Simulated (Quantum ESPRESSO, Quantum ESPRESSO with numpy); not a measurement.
# BeCdO2 (invented, CuAu-ordered zincblende type): electron mobility, acoustic against temperature, fitted and tested on a withheld row

System: BeCdO2 (invented, CuAu-ordered zincblende type), 1 Be, 1 Cd and 2 O in the cell, space group P-4m2. Cell as run: a = 3.015, b = 3.015, c = 4.870 Å, angles 90.0, 90.0, 90.0°, 4 atoms. From the study “BeCdO2 (invented, CuAu-ordered zincblende type): polar coupling, polarons and model mobilities”.

Method: DFT PBE, scalar-relativistic, plane waves, GBRV ultrasoft pseudopotentials (Quantum ESPRESSO 7.5). Settings shared by all rows: cutoff 45 Ry, fixed occupations. The continuum model cannot tell whether a carrier traps itself on a few atoms, as holes do in many halides and oxides. Two models stand side by side: the polaron model dresses the carrier and counts polar modes alone, while the relaxation-time model keeps the bare mass and adds acoustic and impurity scattering, so their mobilities need not agree. Hellwarth's formula also reads low where kT is well under the phonon energy, by about 3kT/2ħω. These are closed-form models on parabolic, isotropic bands, good for trends.

Models at n = N_ionised = 1e16 cm^-3; no intervalley or optical deformation scattering.

Results; the value marked ? is withheld:

| temperature (K) | electron mobility, acoustic (cm²/Vs) |
| --- | --- |
| 100 | 387000 |
| 150 | 211000 |
| 200 | 137000 |
| 300 | 74700 |
| 400 | ? |
| 500 | 34700 |
| 700 | 21000 |

Fit the rows given and predict the electron mobility, acoustic at temperature = 400 K.

**Law.** Phonon-limited mobilities often follow a power of the temperature over a limited range, a straight line of ln μ against ln T. Only rows from 200 K up are used. In symbols, ln μ = c0 + c1 ln T, with electron mobility, acoustic in cm²/Vs.

**Fit.** Least squares on 4 rows: the means are 5.94195 for ln T and 10.8639 for ln μ; the sums about the means are Sxx = 0.916402 and Sxy = -1.37236. So c1 = Sxy/Sxx = -1.4976 and c0 = 10.8639 − c1 × 5.94195 = 19.762.

| temperature (K) | ln T | ln μ | computed | fit | computed − fit |
| --- | --- | --- | --- | --- | --- |
| 200 | 5.2983 | 11.8277 | 137000 | 136935.6 | 64.4 |
| 300 | 5.7038 | 11.2212 | 74700 | 74607.0 | 93.0 |
| 500 | 6.2146 | 10.4545 | 34700 | 34718.1 | -18.1 |
| 700 | 6.5511 | 9.9523 | 21000 | 20974.7 | 25.3 |

The exponent is c1 = -1.5, so μ goes as T^-1.5 over this range. This recovers the T^(−3/2) law that the deformation-potential formula has built in.

**Prediction.** At temperature = 400 K, ln T = 5.9915, the fit gives ln μ = 10.7891, so the law predicts 48490.8 cm²/Vs. The computed value is 48500 cm²/Vs, 9.2 above the prediction (under 0.1 % of it). The row lies between fitted rows, so this is an interpolation.

Wall times in the study that this comes from, which may hold more runs than are used here (PBE, BeCdO2, 4 atoms, cutoff 45 Ry), on shared hosts:

| program | run | k-mesh | dense mesh | hardware | runs | wall time |
| --- | --- | --- | --- | --- | --- | --- |
| Quantum ESPRESSO's pw.x | SCF | 6×6×4 | – | 4 MPI ranks of Arm Neoverse V2 | 1 | 5.1 s |
| Quantum ESPRESSO's pw.x | cell relaxation | 8×8×6 | – | 4 MPI ranks of Arm Neoverse V2 | 1 | 85 s |
| Quantum ESPRESSO's pw.x | SCF | 8×8×6 | – | 4 MPI ranks of Arm Neoverse V2 | 1 | 8.2 s |
| Quantum ESPRESSO's pw.x | states at fixed density | 18×18×10 | 18×18×10 | 4 MPI ranks of Arm Neoverse V2 | 1 | 31 s |
| Quantum ESPRESSO's pw.x | bands at fixed density | – | – | 4 MPI ranks of Arm Neoverse V2 | 10 | 1.4 to 16 s each |
| Quantum ESPRESSO's pw.x | relaxation of atoms | 6×6×4 | – | 4 MPI ranks of Arm Neoverse V2 | 6 | 11 to 17 s each |
| Quantum ESPRESSO's ph.x | phonons by linear response | 8×8×6 | – | 4 MPI ranks of Arm Neoverse V2 | 1 | 5 min |
| Quantum ESPRESSO's dynmat.x | zone-centre modes, IR and Raman | 8×8×6 | – | 1 thread of Arm Neoverse V2 | 3 | 0.46 to 0.47 s each |

Each time is that of one step. Some steps read the files of earlier runs, which need not all be listed here.

[Hosts, paths, dates, database ids (printed as entryN), source tags and the programs' standing remarks are cut or masked in the printed files.]
